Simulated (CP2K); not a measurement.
# Core excitations of 2-fluoropyridine, part 2 of 3

Where do the core excitations of 2-fluoropyridine lie (C K edge), and which settings decide that?

CP2K 2026.2; core excitations of 2-fluoropyridine by linear-response TDDFT with core-valence separation.

So far. Step 2 (Geometry): The optimisation converged. Bond lengths (Å): F1–C2 1.364, C2–C3 1.397, C2–N7 1.318, C3–C4 1.393, C4–C5 1.400, C5–C6 1.394, C6–N7 1.351, C–H 1.088 to 1.092.

## 4. GW2X correction, C K edge

Level of this step: core excitations by linear-response TDDFT with core-valence separation, all-electron GAPW, PBEh(45%), GW2X correction of the core level (CP2K).

Changed: GW2X switched on. The orbitals of the earlier run with this functional and basis are copied in, so most of the SCF is skipped.

The input, run.inp:

```
&GLOBAL
  PROJECT mol
  RUN_TYPE ENERGY
  PRINT_LEVEL LOW
  PREFERRED_DIAG_LIBRARY SCALAPACK
&END GLOBAL
&FORCE_EVAL
  &DFT
    BASIS_SET_FILE_NAME EMSL_BASIS_SETS
    POTENTIAL_FILE_NAME POTENTIAL
    AUTO_BASIS RI_XAS MEDIUM
    CHARGE 0
    &MGRID
      CUTOFF 300
      REL_CUTOFF 50
      NGRIDS 5
    &END MGRID
    &QS
      METHOD GAPW
    &END QS
    &POISSON
      PERIODIC NONE
      PSOLVER WAVELET
    &END POISSON
    &SCF
      SCF_GUESS RESTART
      EPS_SCF 1.0E-07
      MAX_SCF 60
    &END SCF
    &XC
      &XC_FUNCTIONAL
        &HYB_GGA_XC_PBEH
          _BETA 0.45
        &END HYB_GGA_XC_PBEH
      &END XC_FUNCTIONAL
      &HF
        FRACTION 0.45
        &MEMORY
          MAX_MEMORY 6000
        &END MEMORY
      &END HF
    &END XC
    &XAS_TDP
      &DONOR_STATES
        DEFINE_EXCITED BY_INDEX
        ATOM_LIST 2 3 4 5 6
        STATE_TYPES 1s 1s 1s 1s 1s
        N_SEARCH 7
        LOCALIZE
      &END DONOR_STATES
      TAMM_DANCOFF T
      N_EXCITED 30
      GRID C 150 200
      &KERNEL
        RI_REGION 3
        &XC_FUNCTIONAL
          &HYB_GGA_XC_PBEH
            _BETA 0.45
          &END HYB_GGA_XC_PBEH
        &END XC_FUNCTIONAL
        &EXACT_EXCHANGE
          FRACTION 0.45
        &END EXACT_EXCHANGE
      &END KERNEL
      &GW2X
      &END GW2X
    &END XAS_TDP
    &LOCALIZE
    &END LOCALIZE
  &END DFT
  &SUBSYS
    &CELL
      ABC 13 13 13
      PERIODIC NONE
    &END CELL
    &TOPOLOGY
      &CENTER_COORDINATES
      &END CENTER_COORDINATES
    &END TOPOLOGY
    &COORD
      F     2.617517   -0.902338   -0.071638
      C     1.301478   -0.546226   -0.041227
      C     0.997923    0.815540    0.024724
      C    -0.353735    1.149844    0.057892
      C    -1.310117    0.128113    0.024271
      C    -0.868725   -1.192526   -0.044762
      N     0.436515   -1.539598   -0.078674
      H     1.790726    1.560462    0.047050
      H    -0.656317    2.195574    0.108723
      H    -2.375280    0.351251    0.049996
      H    -1.579985   -2.020097   -0.076354
    &END COORD
    &KIND F
      BASIS_SET aug-cc-pVDZ
      POTENTIAL ALL
    &END KIND
    &KIND C
      BASIS_SET aug-cc-pVDZ
      POTENTIAL ALL
    &END KIND
    &KIND N
      BASIS_SET aug-cc-pVDZ
      POTENTIAL ALL
    &END KIND
    &KIND H
      BASIS_SET aug-cc-pVDZ
      POTENTIAL ALL
    &END KIND
  &END SUBSYS
&END FORCE_EVAL
```

On the command line:

```console
$ OMP_NUM_THREADS=2 cp2k.psmp -i run.inp -o run.out
```

Numbers of over 12 decimals in the logs are rounded to 6 here.

Log:

```text
 [... SCF ...]
 Total energy:                                              -347.206674
 [...]
  # Start of calculations for donor state of type 1s for atom   4 of kind C
    The following localized MO(s) have been associated with the donor state(s)
    based on the overlap with the components of a minimal STO basis:
                                             Spin   MO index     overlap(sum)
                                                1          5          0.97987
    The next best overlap for spin 1 is 0.00000 for MO with index    1
    Mulliken population analysis retricted to the associated MO(s) yields:
                                                  Spin  MO index     charge
                                                     1         5      0.978
    - GW2X correction for donor MO with spin  1 and MO index    5:
                             iteration                convergence (eV)
                                     1                       11.124802
                                     2                        2.060729
                                     3                        0.027667
                                     4                        0.000004
      Final GW2X shift for this donor MO (eV):   5.892017
    Calculations done:
    First singlet XAS excitation energy (eV):                287.109444
    Ionization potentials for XPS (GW2X):                    293.014821
  # Start of calculations for donor state of type 1s for atom   5 of kind C
    The following localized MO(s) have been associated with the donor state(s)
    based on the overlap with the components of a minimal STO basis:
                                             Spin   MO index     overlap(sum)
                                                1          7          0.98023
    The next best overlap for spin 1 is 0.00000 for MO with index    1
    Mulliken population analysis retricted to the associated MO(s) yields:
                                                  Spin  MO index     charge
                                                     1         7      0.979
    - GW2X correction for donor MO with spin  1 and MO index    7:
                             iteration                convergence (eV)
[...]
Final GW2X shift for this donor MO (eV):   5.825034
    Calculations done:
    First singlet XAS excitation energy (eV):                287.452293
    Ionization potentials for XPS (GW2X):                    292.444751
  # Computing the RI 3-center Exchange integrals for batch    2(/   3) of 1 atoms of kind: C
  # Start of calculations for donor state of type 1s for atom   6 of kind C
    The following localized MO(s) have been associated with the donor state(s)
    based on the overlap with the components of a minimal STO basis:
                                             Spin   MO index     overlap(sum)
[...]
The next best overlap for spin 1 is 0.00000 for MO with index    1
    Mulliken population analysis retricted to the associated MO(s) yields:
                                                  Spin  MO index     charge
[...]
- GW2X correction for donor MO with spin  1 and MO index    4:
                             iteration                convergence (eV)
[...]
Final GW2X shift for this donor MO (eV):   5.790829
    Calculations done:
    First singlet XAS excitation energy (eV):                287.513626
    Ionization potentials for XPS (GW2X):                    293.338888
  # Computing the RI 3-center Exchange integrals for batch    3(/   3) of 2 atoms of kind: C
  # Start of calculations for donor state of type 1s for atom   2 of kind C
    The following localized MO(s) have been associated with the donor state(s)
    based on the overlap with the components of a minimal STO basis:
                                             Spin   MO index     overlap(sum)
[...]
The next best overlap for spin 1 is 0.00000 for MO with index    1
    Mulliken population analysis retricted to the associated MO(s) yields:
                                                  Spin  MO index     charge
[...]
- GW2X correction for donor MO with spin  1 and MO index    3:
                             iteration                convergence (eV)
[...]
Final GW2X shift for this donor MO (eV):   5.857983
    Calculations done:
    First singlet XAS excitation energy (eV):                289.756188
    Ionization potentials for XPS (GW2X):                    295.384099
  # Start of calculations for donor state of type 1s for atom   3 of kind C
    The following localized MO(s) have been associated with the donor state(s)
    based on the overlap with the components of a minimal STO basis:
                                             Spin   MO index     overlap(sum)
                                                1          6          0.98234
    The next best overlap for spin 1 is 0.00000 for MO with index    1
    Mulliken population analysis retricted to the associated MO(s) yields:
                                                  Spin  MO index     charge
                                                     1         6      0.981
    - GW2X correction for donor MO with spin  1 and MO index    6:
                             iteration                convergence (eV)
[...]
3                        0.029357
                                     4                        0.000005
      Final GW2X shift for this donor MO (eV):   5.786912
    Calculations done:
    First singlet XAS excitation energy (eV):                287.304926
    Ionization potentials for XPS (GW2X):                    292.574989
  !===========================================================================!
  !     End of TDDFPT driven X-rays absorption spectroscopy calculations      !
  !===========================================================================!
 ENERGY| Total FORCE_EVAL ( QS ) energy [hartree]           -345.578270
```

The job ended after 46 s (2 threads of Arm Neoverse V1, shared host; peak memory 2.2 GiB).

The closing ENERGY line (-345.578 Ha) differs from the SCF total energy (-347.207 Ha); it is printed after the GW2X step and isn't used here.

Against PBEh(45%) in aug-cc-pVDZ, the leading lines move by +5.86 eV (C2, to 289.76), +5.79 eV (C3, to 287.31), +5.89 eV (C4, to 287.11), +5.82 eV (C5, to 287.45) and +5.79 eV (C6, to 287.51).

| atom | GW2X shift (eV) | core ionisation energy (eV) | leading line (eV) | term value (eV) |
| --- | --- | --- | --- | --- |
| C2 | 5.86 | 295.38 | 289.76 | 5.62 |
| C3 | 5.79 | 292.57 | 287.31 | 5.26 |
| C4 | 5.89 | 293.01 | 287.11 | 5.90 |
| C5 | 5.83 | 292.44 | 287.45 | 4.99 |
| C6 | 5.79 | 293.34 | 287.51 | 5.83 |

## 5. Another functional, C K edge

Changed: functional from PBEh(45%) to PBE0.

The input, run.inp:

```
&GLOBAL
  PROJECT mol
  RUN_TYPE ENERGY
  PRINT_LEVEL LOW
  PREFERRED_DIAG_LIBRARY SCALAPACK
&END GLOBAL
&FORCE_EVAL
  &DFT
    BASIS_SET_FILE_NAME EMSL_BASIS_SETS
    POTENTIAL_FILE_NAME POTENTIAL
    AUTO_BASIS RI_XAS MEDIUM
    CHARGE 0
    &MGRID
      CUTOFF 300
      REL_CUTOFF 50
      NGRIDS 5
    &END MGRID
    &QS
      METHOD GAPW
    &END QS
    &POISSON
      PERIODIC NONE
      PSOLVER WAVELET
    &END POISSON
    &SCF
      SCF_GUESS ATOMIC
      EPS_SCF 1.0E-07
      MAX_SCF 60
    &END SCF
    &XC
      &XC_FUNCTIONAL
        &HYB_GGA_XC_PBEH
        &END HYB_GGA_XC_PBEH
      &END XC_FUNCTIONAL
      &HF
        FRACTION 0.25
        &MEMORY
          MAX_MEMORY 6000
        &END MEMORY
      &END HF
    &END XC
    &XAS_TDP
      &DONOR_STATES
        DEFINE_EXCITED BY_INDEX
        ATOM_LIST 2 3 4 5 6
        STATE_TYPES 1s 1s 1s 1s 1s
        N_SEARCH 7
        LOCALIZE
      &END DONOR_STATES
      TAMM_DANCOFF T
      N_EXCITED 30
      GRID C 150 200
      &KERNEL
        RI_REGION 3
        &XC_FUNCTIONAL
          &HYB_GGA_XC_PBEH
          &END HYB_GGA_XC_PBEH
        &END XC_FUNCTIONAL
        &EXACT_EXCHANGE
          FRACTION 0.25
        &END EXACT_EXCHANGE
      &END KERNEL
    &END XAS_TDP
    &LOCALIZE
    &END LOCALIZE
  &END DFT
  &SUBSYS
    &CELL
      ABC 13 13 13
      PERIODIC NONE
    &END CELL
    &TOPOLOGY
      &CENTER_COORDINATES
      &END CENTER_COORDINATES
    &END TOPOLOGY
    &COORD
      F     2.617517   -0.902338   -0.071638
      C     1.301478   -0.546226   -0.041227
      C     0.997923    0.815540    0.024724
      C    -0.353735    1.149844    0.057892
      C    -1.310117    0.128113    0.024271
      C    -0.868725   -1.192526   -0.044762
      N     0.436515   -1.539598   -0.078674
      H     1.790726    1.560462    0.047050
      H    -0.656317    2.195574    0.108723
      H    -2.375280    0.351251    0.049996
      H    -1.579985   -2.020097   -0.076354
    &END COORD
    &KIND F
      BASIS_SET aug-cc-pVDZ
      POTENTIAL ALL
    &END KIND
    &KIND C
      BASIS_SET aug-cc-pVDZ
      POTENTIAL ALL
    &END KIND
    &KIND N
      BASIS_SET aug-cc-pVDZ
      POTENTIAL ALL
    &END KIND
    &KIND H
      BASIS_SET aug-cc-pVDZ
      POTENTIAL ALL
    &END KIND
  &END SUBSYS
&END FORCE_EVAL
```

Log:

```text
 [... SCF ...]
 Total energy:                                              -347.189416
 [...]
  # Start of calculations for donor state of type 1s for atom   4 of kind C
    The following localized MO(s) have been associated with the donor state(s)
    based on the overlap with the components of a minimal STO basis:
                                             Spin   MO index     overlap(sum)
                                                1          5          0.97572
[...]
Mulliken population analysis retricted to the associated MO(s) yields:
                                                  Spin  MO index     charge
                                                     1         6      0.977
    Calculations done:
    First singlet XAS excitation energy (eV):                275.758213
  !===========================================================================!
  !     End of TDDFPT driven X-rays absorption spectroscopy calculations      !
  !===========================================================================!
 ENERGY| Total FORCE_EVAL ( QS ) energy [hartree]           -347.189416
```

The job ended after 89 s (2 threads; peak memory 2.1 GiB; 2.7 min of CPU time).

Against PBEh(45%) in aug-cc-pVDZ, the leading lines move by -5.44 eV (C2, to 278.46), -5.76 eV (C3, to 275.76), -5.51 eV (C4, to 275.71), -5.66 eV (C5, to 275.97) and -5.49 eV (C6, to 276.23); the strength of C2's goes from 0.0645 to 0.0445. The next line of C2 over the strength cut lies 0.55 eV higher, against 3.58.

## 6. Another basis, C K edge

Changed: basis from aug-cc-pVDZ to pc-2.

The input, run.inp:

```
&GLOBAL
  PROJECT mol
  RUN_TYPE ENERGY
  PRINT_LEVEL LOW
  PREFERRED_DIAG_LIBRARY SCALAPACK
&END GLOBAL
&FORCE_EVAL
  &DFT
    BASIS_SET_FILE_NAME EMSL_BASIS_SETS
    POTENTIAL_FILE_NAME POTENTIAL
    AUTO_BASIS RI_XAS MEDIUM
    CHARGE 0
    &MGRID
      CUTOFF 300
      REL_CUTOFF 50
      NGRIDS 5
    &END MGRID
    &QS
      METHOD GAPW
    &END QS
    &POISSON
      PERIODIC NONE
      PSOLVER WAVELET
    &END POISSON
    &SCF
      SCF_GUESS ATOMIC
      EPS_SCF 1.0E-07
      MAX_SCF 60
    &END SCF
    &XC
      &XC_FUNCTIONAL
        &HYB_GGA_XC_PBEH
          _BETA 0.45
        &END HYB_GGA_XC_PBEH
      &END XC_FUNCTIONAL
      &HF
        FRACTION 0.45
        &MEMORY
          MAX_MEMORY 6000
        &END MEMORY
      &END HF
    &END XC
    &XAS_TDP
      &DONOR_STATES
        DEFINE_EXCITED BY_INDEX
        ATOM_LIST 2 3 4 5 6
        STATE_TYPES 1s 1s 1s 1s 1s
        N_SEARCH 7
        LOCALIZE
      &END DONOR_STATES
      TAMM_DANCOFF T
      N_EXCITED 30
      GRID C 150 200
      &KERNEL
        RI_REGION 3
        &XC_FUNCTIONAL
          &HYB_GGA_XC_PBEH
            _BETA 0.45
          &END HYB_GGA_XC_PBEH
        &END XC_FUNCTIONAL
        &EXACT_EXCHANGE
          FRACTION 0.45
        &END EXACT_EXCHANGE
      &END KERNEL
    &END XAS_TDP
    &LOCALIZE
    &END LOCALIZE
  &END DFT
  &SUBSYS
    &CELL
      ABC 13 13 13
      PERIODIC NONE
    &END CELL
    &TOPOLOGY
      &CENTER_COORDINATES
      &END CENTER_COORDINATES
    &END TOPOLOGY
    &COORD
      F     2.617517   -0.902338   -0.071638
      C     1.301478   -0.546226   -0.041227
      C     0.997923    0.815540    0.024724
      C    -0.353735    1.149844    0.057892
      C    -1.310117    0.128113    0.024271
      C    -0.868725   -1.192526   -0.044762
      N     0.436515   -1.539598   -0.078674
      H     1.790726    1.560462    0.047050
      H    -0.656317    2.195574    0.108723
      H    -2.375280    0.351251    0.049996
      H    -1.579985   -2.020097   -0.076354
    &END COORD
    &KIND F
      BASIS_SET pc-2
      POTENTIAL ALL
    &END KIND
    &KIND C
      BASIS_SET pc-2
      POTENTIAL ALL
    &END KIND
    &KIND N
      BASIS_SET pc-2
      POTENTIAL ALL
    &END KIND
    &KIND H
      BASIS_SET pc-2
      POTENTIAL ALL
    &END KIND
  &END SUBSYS
&END FORCE_EVAL
```

Log:

```text
 [... SCF ...]
 Total energy:                                              -347.292207
 [...]
  # Start of calculations for donor state of type 1s for atom   4 of kind C
    The following localized MO(s) have been associated with the donor state(s)
    based on the overlap with the components of a minimal STO basis:
                                             Spin   MO index     overlap(sum)
                                                1          5          0.99872
[...]
Mulliken population analysis retricted to the associated MO(s) yields:
                                                  Spin  MO index     charge
                                                     1         6      0.999
    Calculations done:
    First singlet XAS excitation energy (eV):                281.210869
  !===========================================================================!
  !     End of TDDFPT driven X-rays absorption spectroscopy calculations      !
  !===========================================================================!
 ENERGY| Total FORCE_EVAL ( QS ) energy [hartree]           -347.292207
```

Wall time 2.2 min (2 threads); peak memory 3.4 GiB.

Against PBEh(45%) in aug-cc-pVDZ, the leading lines move by -0.29 eV (C2, to 283.61), -0.31 eV (C3, to 281.21), -0.31 eV (C4, to 280.91), -0.30 eV (C5, to 281.33) and -0.29 eV (C6, to 281.43); the strength of C2's goes from 0.0645 to 0.0684. The next line of C2 over the strength cut lies 3.76 eV higher, against 3.58.

| atom | energy (eV) | states | strength, one atom |
| --- | --- | --- | --- |
| C2 (bonded to C, F and N) | 283.61 | 1 | 0.0684 |
|  | 287.37 | 1 | 0.0550 |
|  | 289.69 | 1 | 0.0026 |
|  | 290.20 | 1 | 0.0112 |
| C3 (bonded to 2 C and H) | 281.21 | 1 | 0.0482 |
|  | 282.95 | 1 | 0.0025 |
|  | 284.66 | 1 | 0.0171 |
|  | 286.14 | 1 | 0.0028 |
| C4 (bonded to 2 C and H) | 280.91 | 1 | 0.0588 |
|  | 284.77 | 1 | 0.0175 |
|  | 286.82 | 1 | 0.0023 |
|  | 287.77 | 1 | 0.0048 |
| C5 (bonded to 2 C and H) | 281.33 | 1 | 0.0535 |
|  | 284.36 | 1 | 0.0169 |
|  | 286.38 | 1 | 0.0015 |
|  | 287.41 | 1 | 0.0043 |
| C6 (bonded to C, N and H) | 281.43 | 1 | 0.0598 |
|  | 285.57 | 1 | 0.0182 |
|  | 286.89 | 1 | 0.0036 |
|  | 288.01 | 1 | 0.0058 |

## 7. Full TDDFT, C K edge

Changed: the Tamm–Dancoff approximation dropped. The orbitals of the earlier run with this functional and basis are copied in, so most of the SCF is skipped.

The input, run.inp:

```
&GLOBAL
  PROJECT mol
  RUN_TYPE ENERGY
  PRINT_LEVEL LOW
  PREFERRED_DIAG_LIBRARY SCALAPACK
&END GLOBAL
&FORCE_EVAL
  &DFT
    BASIS_SET_FILE_NAME EMSL_BASIS_SETS
    POTENTIAL_FILE_NAME POTENTIAL
    AUTO_BASIS RI_XAS MEDIUM
    CHARGE 0
    &MGRID
      CUTOFF 300
      REL_CUTOFF 50
      NGRIDS 5
    &END MGRID
    &QS
      METHOD GAPW
    &END QS
    &POISSON
      PERIODIC NONE
      PSOLVER WAVELET
    &END POISSON
    &SCF
      SCF_GUESS RESTART
      EPS_SCF 1.0E-07
      MAX_SCF 60
    &END SCF
    &XC
      &XC_FUNCTIONAL
        &HYB_GGA_XC_PBEH
          _BETA 0.45
        &END HYB_GGA_XC_PBEH
      &END XC_FUNCTIONAL
      &HF
        FRACTION 0.45
        &MEMORY
          MAX_MEMORY 6000
        &END MEMORY
      &END HF
    &END XC
    &XAS_TDP
      &DONOR_STATES
        DEFINE_EXCITED BY_INDEX
        ATOM_LIST 2 3 4 5 6
        STATE_TYPES 1s 1s 1s 1s 1s
        N_SEARCH 7
        LOCALIZE
      &END DONOR_STATES
      TAMM_DANCOFF F
      N_EXCITED 30
      GRID C 150 200
      &KERNEL
        RI_REGION 3
        &XC_FUNCTIONAL
          &HYB_GGA_XC_PBEH
            _BETA 0.45
          &END HYB_GGA_XC_PBEH
        &END XC_FUNCTIONAL
        &EXACT_EXCHANGE
          FRACTION 0.45
        &END EXACT_EXCHANGE
      &END KERNEL
    &END XAS_TDP
    &LOCALIZE
    &END LOCALIZE
  &END DFT
  &SUBSYS
    &CELL
      ABC 13 13 13
      PERIODIC NONE
    &END CELL
    &TOPOLOGY
      &CENTER_COORDINATES
      &END CENTER_COORDINATES
    &END TOPOLOGY
    &COORD
      F     2.617517   -0.902338   -0.071638
      C     1.301478   -0.546226   -0.041227
      C     0.997923    0.815540    0.024724
      C    -0.353735    1.149844    0.057892
      C    -1.310117    0.128113    0.024271
      C    -0.868725   -1.192526   -0.044762
      N     0.436515   -1.539598   -0.078674
      H     1.790726    1.560462    0.047050
      H    -0.656317    2.195574    0.108723
      H    -2.375280    0.351251    0.049996
      H    -1.579985   -2.020097   -0.076354
    &END COORD
    &KIND F
      BASIS_SET aug-cc-pVDZ
      POTENTIAL ALL
    &END KIND
    &KIND C
      BASIS_SET aug-cc-pVDZ
      POTENTIAL ALL
    &END KIND
    &KIND N
      BASIS_SET aug-cc-pVDZ
      POTENTIAL ALL
    &END KIND
    &KIND H
      BASIS_SET aug-cc-pVDZ
      POTENTIAL ALL
    &END KIND
  &END SUBSYS
&END FORCE_EVAL
```

Log:

```text
 [... SCF ...]
 Total energy:                                              -347.206674
 [...]
  # Start of calculations for donor state of type 1s for atom   4 of kind C
    The following localized MO(s) have been associated with the donor state(s)
    based on the overlap with the components of a minimal STO basis:
                                             Spin   MO index     overlap(sum)
                                                1          5          0.97987
[...]
Mulliken population analysis retricted to the associated MO(s) yields:
                                                  Spin  MO index     charge
                                                     1         6      0.981
    Calculations done:
    First singlet XAS excitation energy (eV):                281.517317
  !===========================================================================!
  !     End of TDDFPT driven X-rays absorption spectroscopy calculations      !
  !===========================================================================!
 ENERGY| Total FORCE_EVAL ( QS ) energy [hartree]           -347.206674
```

It took 42 s on 2 threads; peak memory 2.1 GiB.

Against PBEh(45%) in aug-cc-pVDZ, the leading lines stay where they were.

(Continued in part 3 of 3.)

[Banner, clock and machine lines of the logs are left out without a mark of their own.]

[Logs are printed without paths, hosts, clocks, repeated set-up lines and the standing remarks that a program may print on its own settings, such as how far it seeks lower states.]

[Hosts, paths, dates, database ids (printed as entryN), source tags and the programs' standing remarks are cut or masked in the printed files.]
